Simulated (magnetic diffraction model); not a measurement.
**Solving a magnetic structure from powder neutron data: CeAsS4**

Space group C2 (no. 5), a = 15.0170 Å, b = 8.4330 Å, c = 7.7970 Å, β = 91.67°.

| site | atom | x | y | z |
| --- | --- | --- | --- | --- |
| 2a | Ce | 0 | 0.4076 | 0 |
| 4c | Ce | 0.7513 | 0.1587 | 0.3361 |
| 2b | As | 0 | 0.3946 | 1/2 |
| 4c | As | 0.7428 | 0.1634 | 0.8326 |
| 4c | S | 0.6467 | 0.0982 | 0.9846 |
| 4c | S | 0.7228 | 0.3375 | 0.6716 |
| 4c | S | 0.7769 | 0.9837 | 0.7036 |
| 4c | S | 0.8454 | 0.1893 | 0.9681 |
| 4c | S | 0.9285 | 0.2473 | 0.3706 |
| 4c | S | 0.9285 | 0.5183 | 0.6480 |

The compound is invented for this exercise: a known structure type with other elements, its cell scaled to their sizes and not relaxed.

Only Ce is taken to order (form factors of Ce3+); orders and moment sizes are assumed, and not adapted to the symmetry. Radiation: neutrons of λ = 2.52 Å, 3° to 30°; isotropic B of 0.33 Å² (Ce), 0.33 Å² (As) and 0.49 Å² (S). Simulated constant-wavelength pattern: nuclear and magnetic terms add, the magnetic one as |2.695 fm × Σ f S⊥ exp(2πi Q·r) exp(−B s²)|², summed over all Q at one angle with the factor 1/(sin²θ cos θ). For collinear order S is the moment m, which repeats by lattice and centring translations R with the sign exp(−2πi k·R). Free-ion form factors, Sears's scattering lengths of 1992, no absorption; a label names one of the reflections at its angle. The strongest nuclear line in the range is 100, and lines under 0.2 are left out.

Above the ordering temperature:

```
2θ (°)     index      I
 19.33   (2 0 0)   54.2
 19.74   (1 1 0)  100.0
 26.55  (2 0 -1)    4.7
 27.05  (1 1 -1)    4.3
 27.35   (2 0 1)    4.0
 27.45   (1 1 1)   13.2
```

Below it (cell unchanged):

| 2θ (°) | I |
| --- | --- |
| 18.61 | 16.9 |
| 19.33 | 58.1 |
| 19.74 | 109.1 |
| 26.55 | 13.0 |
| 27.05 | 9.1 |
| 27.35 | 11.6 |
| 27.45 | 18.0 |

**Question.** Find the propagation vector, then choose among these models:
A. collinear moments along [110], 1.9 μB on Ce; signs + at (0, 0.4076, 0), + at (0.7513, 0.1587, 0.3361), − at (0.7487, 0.6587, 0.6639)
B. collinear moments along [110], 1.9 μB on Ce; signs + at (0, 0.4076, 0), − at (0.7513, 0.1587, 0.3361), + at (0.7487, 0.6587, 0.6639)
C. collinear moments along [010], 1.9 μB on Ce; signs + at (0, 0.4076, 0), − at (0.7513, 0.1587, 0.3361), + at (0.7487, 0.6587, 0.6639)
D. collinear moments along [010], 1.9 μB on Ce; signs + at (0, 0.4076, 0), + at (0.7513, 0.1587, 0.3361), − at (0.7487, 0.6587, 0.6639)

No line moves, and magnetic intensity falls on nuclear lines such as the one at 18.61°, so the magnetic cell equals the chemical primitive cell: k = 0.

Magnetic intensity, observed (below minus above) and for each model:

| 2θ (°) | index | observed | A | B | C | D |
| --- | --- | --- | --- | --- | --- | --- |
| 18.61 | (0 0 1) | 16.8 | 16.8 | 16.8 | 16.8 | 16.8 |
| 19.33 | (2 0 0) | 4.0 | 0.9 | 0.9 | 4.0 | 4.0 |
| 19.74 | (1 1 0) | 9.1 | 35.1 | 13.0 | 9.1 | 9.1 |
| 26.55 | (2 0 -1) | 8.3 | 4.9 | 4.9 | 8.3 | 8.3 |
| 27.05 | (1 1 -1) | 4.8 | 4.9 | 8.1 | 4.8 | 4.8 |
| 27.35 | (2 0 1) | 7.6 | 4.7 | 4.7 | 7.6 | 7.6 |
| 27.45 | (1 1 1) | 4.9 | 5.0 | 8.1 | 4.9 | 4.9 |

Models C and D match alike on every line, so these data can't choose among them (such ties are often domains of one structure).

The structure used: k = (0 0 0), collinear moments along [010], 1.9 μB on Ce; signs + at (0, 0.4076, 0), − at (0.7513, 0.1587, 0.3361), + at (0.7487, 0.6587, 0.6639).

[Logs are printed without paths, hosts, clocks, repeated set-up lines and the standing remarks that a program may print on its own settings, such as how far it seeks lower states.]
